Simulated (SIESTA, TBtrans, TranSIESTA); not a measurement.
# Green-function transport: Au(111) with the stacking steps -, first of a series, part 4 of 4

Aim: the trend of the conductance over a series that starts from Au(111) with the stacking steps -. The current runs along the third cell vector; the first and last atoms are layers of the leads.

SIESTA 5.4.2, TranSIESTA 5.4.2 and TBtrans 5.4.2; PBE, numerical atomic orbitals (DZP), PseudoDojo norm-conserving files converted to PSML; Green functions with half-infinite leads (the session's first sound run).

So far, transmission at the Fermi level: step 4 (transmission at zero bias, 14 atoms, case reversed stacking …) 0.764; step 6 (16 atoms, case reversed stacking steps 2) 0.795; step 8 (15 atoms, case reversed stacking steps 3) 0.795; step 10 (17 atoms, case reversed stacking steps 4) 0.774; step 12 (19 atoms, case reversed stacking steps 5) 0.772.

### 14. Transmission at zero bias, 20 atoms, case reversed stacking steps 7

This step: PBE, numerical atomic orbitals (DZP), PseudoDojo norm-conserving files converted to PSML; open system by non-equilibrium Green functions (TBtrans 5.4.2).

TBT.fdf

```
TS.Voltage 0 eV
%block TBT.k
  18 0 0 0.0
  0 18 0 0.0
  0 0 1 0.0
%endblock TBT.k
%block TBT.Contour.line
  from -1.02 eV to 1.02 eV
  delta 0.04 eV
  method mid-rule
%endblock TBT.Contour.line
TBT.T.Bulk true
TBT.DOS.Gf true
TBT.T.Eig 0
TBT.Elecs.Eta 0.0001 eV
%include DEV.fdf
```

Command:

```bash
$ OMP_NUM_THREADS=1 mpirun -n 4 tbtrans TBT.fdf > s5.tbt0.out
```

The log of the run:

```text
[set-up: chosen lines alone; mixer, timer, moment and ruler lines and repeats of a warning are left out throughout]
                           *  WELCOME TO TBtrans  *
reinit: Reading from file TBT.fdf
reinit: System Label: DEV
tbt: Number of transport k-points = 164
tbt: Electronic temperature (reference)             =  300.0000 K
tbt: No applied bias
tbt:           >> Electrodes <<
tbt: >> Left
tbt:   Chemical shift                               =    0.000000 eV
tbt:   Electronic temperature                       =  300.000000 K
[...]
tbt:   Electronic temperature                       =  300.000000 K
tbt:   Electrode self-energy imaginary Eta          =  0.1000E-03 eV
ts:              >> TBtrans contour <<
 Left principal cell is perfect!
 Right principal cell is perfect!
Region (14): [A]-device
  [ 4 -- 17 ]
  [ 1 -- 3 ]
  [ 4 -- 5 ]
  [ 18 -- 20 ]
  [ 16 -- 17 ]
Region (8): [TRI] device region
tbt: [memory] sum of electrode and sparse: 4.735 MB
tbt: Estimated file size of DEV.TBT.nc: 12.229 MB
[...]
Currents (ensure entire Fermi function window):
Left -> Right, V [V] / I [A]:  0.00000     V /  0.00000     A
Left -> Right, V [V] / P [W]:  0.00000     V /  0.00000     W
```

The job ended after 44 s (4 MPI ranks of Arm Neoverse V2, shared host; peak memory 0.21 GiB).

One spin. The transmission by energy, zero at the Fermi level:

energy (eV), transmission and a bar from the least value:
```
   -1.000      0.643 ##
   -0.960      0.639 #
   -0.880      0.629 
   -0.840      0.630 
   -0.800      0.643 ##
   -0.720      0.655 ###
   -0.680      0.660 ####
   -0.640      0.664 ####
   -0.560      0.653 ###
   -0.520      0.651 ###
   -0.440      0.655 ###
   -0.400      0.667 #####
   -0.360      0.699 #########
   -0.280      0.760 ################
   -0.240      0.754 ###############
   -0.200      0.762 ################
   -0.120      0.767 #################
   -0.080      0.771 #################
   -0.040      0.773 #################
    0.000      0.780 ##################
    0.040      0.791 ####################
    0.080      0.797 ####################
    0.120      0.793 ####################
    0.200      0.785 ###################
    0.240      0.782 ###################
    0.280      0.780 ##################
    0.360      0.787 ###################
    0.400      0.796 ####################
    0.440      0.796 ####################
    0.520      0.776 ##################
    0.560      0.802 #####################
    0.640      0.841 ##########################
    0.680      0.852 ###########################
    0.720      0.869 #############################
    0.800      0.870 #############################
    0.840      0.871 #############################
    0.880      0.870 #############################
    0.960      0.875 ##############################
    1.000      0.876 ##############################
```

The conductance is 0.781 G0, 2.3 % over that of the case reversed stacking steps 1. Per area that is a resistance of 0.00124 Ω µm², or 0.0373 fΩ m² once the contact resistance of the lead's 0.8054 channels (thermal mean) is taken off.

### 15. The junction at zero bias, 22 atoms, case reversed stacking steps 8

This step: PBE, numerical atomic orbitals (DZP), PseudoDojo norm-conserving files converted to PSML; open system by non-equilibrium Green functions (TranSIESTA 5.4.2).

System of this step: Au(111) with the stacking steps - - - - - - - -. The cell holds 22 atoms: 22 Au. Its edges and angles: a = 2.949 Å, b = 2.949 Å, c = 52.966 Å, α = 90.0°, β = 90.0°, γ = 60.0°. Regions: left electrode layer, 3 atoms (3 Au); scattering region, 16 atoms (16 Au); right electrode layer, 3 atoms (3 Au). The structure's axis is c.

Changed here: reversed stacking steps 8.

DEV.fdf

```
SystemLabel DEV
NumberOfAtoms 22
NumberOfSpecies 1
%block ChemicalSpeciesLabel
  1 79 Au
%endblock ChemicalSpeciesLabel
LatticeConstant 1.0 Ang
%block LatticeVectors
  2.948635 0.000000 0.000000
  1.474318 2.553593 0.000000
  0.000000 0.000000 52.966114
%endblock LatticeVectors
AtomicCoordinatesFormat Ang
%block AtomicCoordinatesAndAtomicSpecies
  0.000000 0.000000 1.203775 1
  1.474318 0.851198 3.611326 1
  2.948635 1.702395 6.018877 1
  0.000000 0.000000 8.426427 1
  1.474318 0.851198 10.833978 1
  2.948635 1.702395 13.241528 1
  1.474318 0.851198 15.649079 1
  0.000000 0.000000 18.056630 1
  2.948635 1.702395 20.464180 1
  1.474318 0.851198 22.871731 1
  0.000000 0.000000 25.279282 1
  2.948635 1.702395 27.686832 1
  1.474318 0.851198 30.094383 1
  0.000000 0.000000 32.501933 1
  1.474318 0.851198 34.909484 1
  2.948635 1.702395 37.317035 1
  0.000000 0.000000 39.724585 1
  1.474318 0.851198 42.132136 1
  2.948635 1.702395 44.539687 1
  0.000000 0.000000 46.947237 1
  1.474318 0.851198 49.354788 1
  2.948635 1.702395 51.762338 1
%endblock AtomicCoordinatesAndAtomicSpecies
XC.Functional GGA
XC.Authors PBE
PAO.BasisSize DZP
PAO.EnergyShift 0.01 Ry
PAO.SplitNorm 0.15
Mesh.Cutoff 300 Ry
ElectronicTemperature 300 K
Spin non-polarized
MaxSCFIterations 200
SCF.MustConverge true
SCF.DM.Tolerance 0.002
SCF.H.Tolerance 0.03 eV
TS.SCF.DM.Tolerance 0.0001
TS.SCF.H.Tolerance 2.205e-04 Ry
SCF.Mixer.Method Pulay
SCF.Mixer.Weight 0.05
SCF.Mixer.History 10
WriteMullikenPop 1
%block kgrid.MonkhorstPack
  10 0 0 0.0
  0 10 0 0.0
  0 0 2 0.0
%endblock kgrid.MonkhorstPack
%block TS.Elecs
  Left
  Right
%endblock TS.Elecs
%block TS.Elec.Left
  HS ELEC.TSHS
  DM-init bulk
  chemical-potential Left
  semi-inf-direction -A3
  electrode-position 1
  bulk true
  Eta 0.0001 eV
  Out-of-core true
  tbt.Out-of-core false
%endblock TS.Elec.Left
%block TS.Elec.Right
  HS ELEC.TSHS
  DM-init bulk
  chemical-potential Right
  semi-inf-direction +A3
  electrode-position end -1
  bulk true
  Eta 0.0001 eV
  Out-of-core true
  tbt.Out-of-core false
%endblock TS.Elec.Right
%block TS.ChemPots
  Left
  Right
%endblock TS.ChemPots
%block TS.ChemPot.Left
  mu V/2
  contour.eq
    begin
      C-Left
      T-Left
    end
%endblock TS.ChemPot.Left
%block TS.Contour.C-Left
  part circle
  from -130.0 eV + V/2 to -10 kT + V/2
  points 40
  method g-legendre
%endblock TS.Contour.C-Left
%block TS.Contour.T-Left
  part tail
  from prev to inf
  points 10
  method g-fermi
%endblock TS.Contour.T-Left
%block TS.ChemPot.Right
  mu -V/2
  contour.eq
    begin
      C-Right
      T-Right
    end
%endblock TS.ChemPot.Right
%block TS.Contour.C-Right
  part circle
  from -130.0 eV - V/2 to -10 kT - V/2
  points 40
  method g-legendre
%endblock TS.Contour.C-Right
%block TS.Contour.T-Right
  part tail
  from prev to inf
  points 10
  method g-fermi
%endblock TS.Contour.T-Right
TS.Elecs.Neglect.Principal true
TS.Contours.Eq.Pole 2.5 eV
%block TS.Contours.nEq
  neq
%endblock TS.Contours.nEq
%block TS.Contour.nEq.neq
  part line
  from -|V|/2 - 5 kT to |V|/2 + 5 kT
  delta 0.02 eV
  method mid-rule
%endblock TS.Contour.nEq.neq
Diag.ParallelOverK true
SaveElectrostaticPotential true
DM.UseSaveDM true
SolutionMethod transiesta
TS.Voltage 0 eV
TS.SCF.dQ.Converge false
TS.Contours.nEq.Eta 0.005 eV
```

Command:

```bash
$ OMP_NUM_THREADS=1 mpirun -n 4 siesta DEV.fdf > s6.scf0.out
```

The log of the run:

```text
[...]
initatomlists: Number of atoms, orbitals, and projectors:     22   418   550
siesta: k-grid: Number of k-points = 116
ts: Voltage                                         =    0.0000 Volts
Attempting to read DM, EDM from TSDE file... Failed...
Attempting to read DM from file... Failed...
InitMesh: MESH = 30 x 30 x 576 = 518400
[...]
iscf     Eharris(eV)        E_KS(eV)     FreeEng(eV)     dDmax    Ef(eV) dHmax(eV)
[...]
ts-scf:   13   -96022.102387   -96022.102161   -96022.102161  0.000073 -2.856275  0.003125
[...]
ts-scf:   15   -96022.102221   -96022.102389   -96022.102389  0.000029 -2.856275  0.005582
ts-q:   303.578    56.579     0.423    56.579     0.423  0.241E-02
ts-scf:   16   -96022.103346   -96022.102834   -96022.102834  0.000027 -2.856275  0.001282
[...]
SCF Convergence by DM+H criterion
max |DM_out - DM_in|         :     0.0000268564
max |H_out - H_in|      (eV) :     0.0012818787
     Q(TS) - Q(dev)          :     0.0024146111
SCF cycle converged after 16 iterations
Total charge                  [Q]  :    418.00241
Excess charge                [dQ]  :  2.41461E-03
siesta:         Total =  -88692.474067
siesta:         Fermi =      -2.856275
Job completed
```

Run time: 3.6 min. Hardware: 4 MPI ranks; peak memory 0.96 GiB.

The open region is not held to a fixed charge; it ends 0.0024 electron over neutrality, which is small.

### 16. T(E) at 0 V, 22 atoms, case reversed stacking steps 8

This step: PBE, numerical atomic orbitals (DZP), PseudoDojo norm-conserving files converted to PSML; open system by non-equilibrium Green functions (TBtrans 5.4.2).

TBT.fdf is that of step 14.

Command:

```bash
$ OMP_NUM_THREADS=1 mpirun -n 4 tbtrans TBT.fdf > s6.tbt0.out
```

The log of the run:

```text
[set-up: chosen lines alone; mixer, timer, moment and ruler lines and repeats of a warning are left out throughout]
                           *  WELCOME TO TBtrans  *
reinit: Reading from file TBT.fdf
reinit: System Label: DEV
tbt: Number of transport k-points = 164
tbt: Electronic temperature (reference)             =  300.0000 K
tbt: No applied bias
tbt:           >> Electrodes <<
tbt: >> Left
tbt:   Chemical shift                               =    0.000000 eV
tbt:   Electronic temperature                       =  300.000000 K
[...]
tbt:   Electronic temperature                       =  300.000000 K
tbt:   Electrode self-energy imaginary Eta          =  0.1000E-03 eV
ts:              >> TBtrans contour <<
 Left principal cell is perfect!
 Right principal cell is perfect!
Region (16): [A]-device
  [ 4 -- 19 ]
  [ 1 -- 3 ]
  [ 4 -- 5 ]
  [ 20 -- 22 ]
  [ 18 -- 19 ]
Region (9): [TRI] device region
tbt: [memory] sum of electrode and sparse: 5.131 MB
tbt: Estimated file size of DEV.TBT.nc: 13.442 MB
[...]
Currents (ensure entire Fermi function window):
Left -> Right, V [V] / I [A]:  0.00000     V /  0.00000     A
Left -> Right, V [V] / P [W]:  0.00000     V /  0.00000     W
```

Wall time 45 s (4 MPI ranks); peak memory 0.22 GiB.

One spin. Table of transmission by energy, zero at the Fermi level:

```
energy (eV)  transmission
     -1.000         0.625
     -0.920         0.627
     -0.800         0.647
     -0.720         0.656
     -0.600         0.653
     -0.520         0.652
     -0.440         0.665
     -0.320         0.737
     -0.240         0.757
     -0.160         0.782
     -0.040         0.785
      0.000         0.793
      0.040         0.791
      0.160         0.778
      0.240         0.780
      0.320         0.797
      0.440         0.780
      0.520         0.791
      0.600         0.844
      0.720         0.860
      0.800         0.868
      0.920         0.872
      1.000         0.871
```

The conductance is 0.788 G0, 3.1 % over that of the case reversed stacking steps 1. Per area that is a resistance of 0.00123 Ω µm².

### 17. Side by side

The runs compared:

```
                     case  conductance (G₀)
reversed stacking steps 1            0.7639
reversed stacking steps 2            0.7950
reversed stacking steps 3            0.7939
reversed stacking steps 4            0.7754
reversed stacking steps 5            0.7718
reversed stacking steps 7            0.7812
reversed stacking steps 8            0.7878
```

The runs together. The transmission by energy, zero at the Fermi level:

```
energy (eV)  reversed stacking steps 1  reversed stacking steps 2  reversed stacking steps 3  reversed stacking steps 5  reversed stacking steps 7  reversed stacking steps 8
     -1.000                      0.628                      0.656                      0.629                      0.637                      0.643                      0.625
     -0.920                      0.641                      0.657                      0.632                      0.642                      0.632                      0.627
     -0.840                      0.650                      0.654                      0.641                      0.653                      0.630                      0.650
     -0.760                      0.654                      0.654                      0.648                      0.638                      0.657                      0.645
     -0.680                      0.655                      0.662                      0.653                      0.646                      0.660                      0.658
     -0.600                      0.655                      0.663                      0.649                      0.650                      0.657                      0.653
     -0.520                      0.659                      0.664                      0.649                      0.657                      0.651                      0.652
     -0.440                      0.664                      0.669                      0.651                      0.668                      0.655                      0.665
     -0.360                      0.670                      0.675                      0.657                      0.667                      0.699                      0.701
     -0.280                      0.742                      0.746                      0.746                      0.801                      0.760                      0.736
     -0.200                      0.760                      0.780                      0.794                      0.791                      0.762                      0.774
     -0.120                      0.753                      0.781                      0.794                      0.765                      0.767                      0.770
     -0.040                      0.761                      0.791                      0.798                      0.769                      0.773                      0.785
      0.000                      0.764                      0.795                      0.795                      0.772                      0.780                      0.793
      0.040                      0.767                      0.799                      0.791                      0.774                      0.791                      0.791
      0.120                      0.774                      0.802                      0.783                      0.777                      0.793                      0.782
      0.200                      0.781                      0.801                      0.779                      0.787                      0.785                      0.777
      0.280                      0.788                      0.796                      0.777                      0.798                      0.780                      0.788
      0.360                      0.794                      0.791                      0.777                      0.791                      0.787                      0.793
      0.440                      0.798                      0.787                      0.782                      0.786                      0.796                      0.780
      0.520                      0.784                      0.772                      0.773                      0.775                      0.776                      0.791
      0.600                      0.838                      0.828                      0.837                      0.848                      0.836                      0.844
      0.680                      0.848                      0.844                      0.852                      0.852                      0.852                      0.867
      0.760                      0.866                      0.863                      0.872                      0.865                      0.868                      0.864
      0.840                      0.873                      0.869                      0.875                      0.868                      0.871                      0.871
      0.920                      0.877                      0.870                      0.877                      0.874                      0.870                      0.872
      1.000                      0.879                      0.871                      0.872                      0.876                      0.876                      0.871
```

### 18. The series

This step: conductance over a series of junctions (SIESTA post-processed).

The members are gathered to read the trend.

Table of conductance by reversed stacking steps:

```
reversed stacking steps  conductance (G0 = 2e²/h, a cell)
                   1.00                             0.764
                   2.00                             0.795
                   3.00                             0.794
                   4.00                             0.775
                   5.00                             0.772
                   7.00                             0.781
                   8.00                             0.788
```

### 19. Results

| Property | Result |
| --- | --- |
| conductance, reversed stacking steps 1 | 0.764 G₀ |
| conductance, reversed stacking steps 8 | 0.788 G₀ |

In words: The conductance goes from 0.764 to 0.788 G0 as the reversed stacking steps goes from 1 to 8, not monotonically: its largest value, 0.795 G0, lies at 2 and its least, 0.764 G0, at 1. In the case reversed stacking steps 1 the junction passes 95 % of what the lead's channels allow, close to ballistic. The geometry stands as built, unrelaxed. The transverse mesh and the energy step were not refined, so the conductance is not shown to be converged. TranSIESTA warns that the electrodes have fewer than the 20 k-points along the current that it recommends. Spin-orbit coupling is left out. Of the session's 25 records, 9 are not shown: repeated electrode runs and relaxations, cycles of the same form as earlier ones, some side tests of settings, or summaries that rest on unsound runs.

[Logs are printed without paths, hosts, clocks, repeated set-up lines and the standing remarks that a program may print on its own settings, such as how far it seeks lower states.]

[Hosts, paths, dates, database ids (printed as entryN), source tags and the programs' standing remarks are cut or masked in the printed files.]

[The hand estimate by Mott's formula is printed only where it lies within 25 % of the full integral.]
